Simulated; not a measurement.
Entries from a set of simulations; values are calculated unless marked as measured.

```yaml
crystal:
  lattice:
    - [4.088, 0.0, 0.0]
    - [-2.044, 3.540311851, 0.0]
    - [0.0, 0.0, 5.023]
  atoms:
    - { symbol: Ga, position: [0.0, 0.0, 0.0] }
    - { symbol: Zn, position: [0.666666667, 0.333333333, 0.8576] }
    - { symbol: Zn, position: [0.333333333, 0.666666667, 0.1424] }
    - { symbol: Cr, position: [0.666666667, 0.333333333, 0.3798], spin: 3.0 }
    - { symbol: Cr, position: [0.333333333, 0.666666667, 0.6202], spin: 3.0 }
magnetization:
  spin_polarized: true
kpoints:
  mp_grid: { grid: [8, 8, 6] }
scf:
  occupations: { method: fermi_dirac, width: 0.05 }
hamiltonian:
  xc: pbe
  pseudopotentials: { kind: paw, paw: { folder: soft_1 } }
relax:
  f_tol: 0.015
  max_steps: 70
  cell: {}
output:
  forces: true
  stress: true
# title: Zn2Cr2Ga: relaxing a made-up structure
# method: DFT, PBE, plane-wave PAW, files of the set soft_1, scalar-relativistic, ferromagnetic start, cell and ions relaxed at zero pressure; PAW set soft_1
# program: unnamed code
# settings: cutoff 420 eV, 8×8×6 k-mesh, Fermi-Dirac occupations, smearing width 0.05 eV, collinear spin, PAW set soft 1, starting moments 0 0 0 3 3 μB
# cost: 1 run, 58 s in all on 4 threads of Arm Neoverse V1, shared host (the runs of this entry)
# notes: In doubt: warnings of the run leave room for a lower electronic state, so energies may not be the lowest and differences between runs may mislead. The run is spin-polarised, with a total moment of 7.20 μB a cell (absolute 7.78). The program’s warnings: other magnetic order. The program estimates, without running it, that another magnetic order lies lower than the one relaxed here.
# space group, relaxed: P-3m1
# conventional cell: a = 4.253, b = 4.253, c = 5.358 Å; α = 90.0°, β = 90.0°, γ = 120.0°
# volume per atom: 16.79 Å³ (guess 14.54)
# total moment: 7.20 μB in the cell of 5 atoms
```

[Logs are printed without paths, hosts, clocks, repeated set-up lines and the standing remarks that a program may print on its own settings, such as how far it seeks lower states.]

[Hosts, paths, dates, database ids (printed as entryN), source tags and the programs' standing remarks are cut or masked in the printed files.]
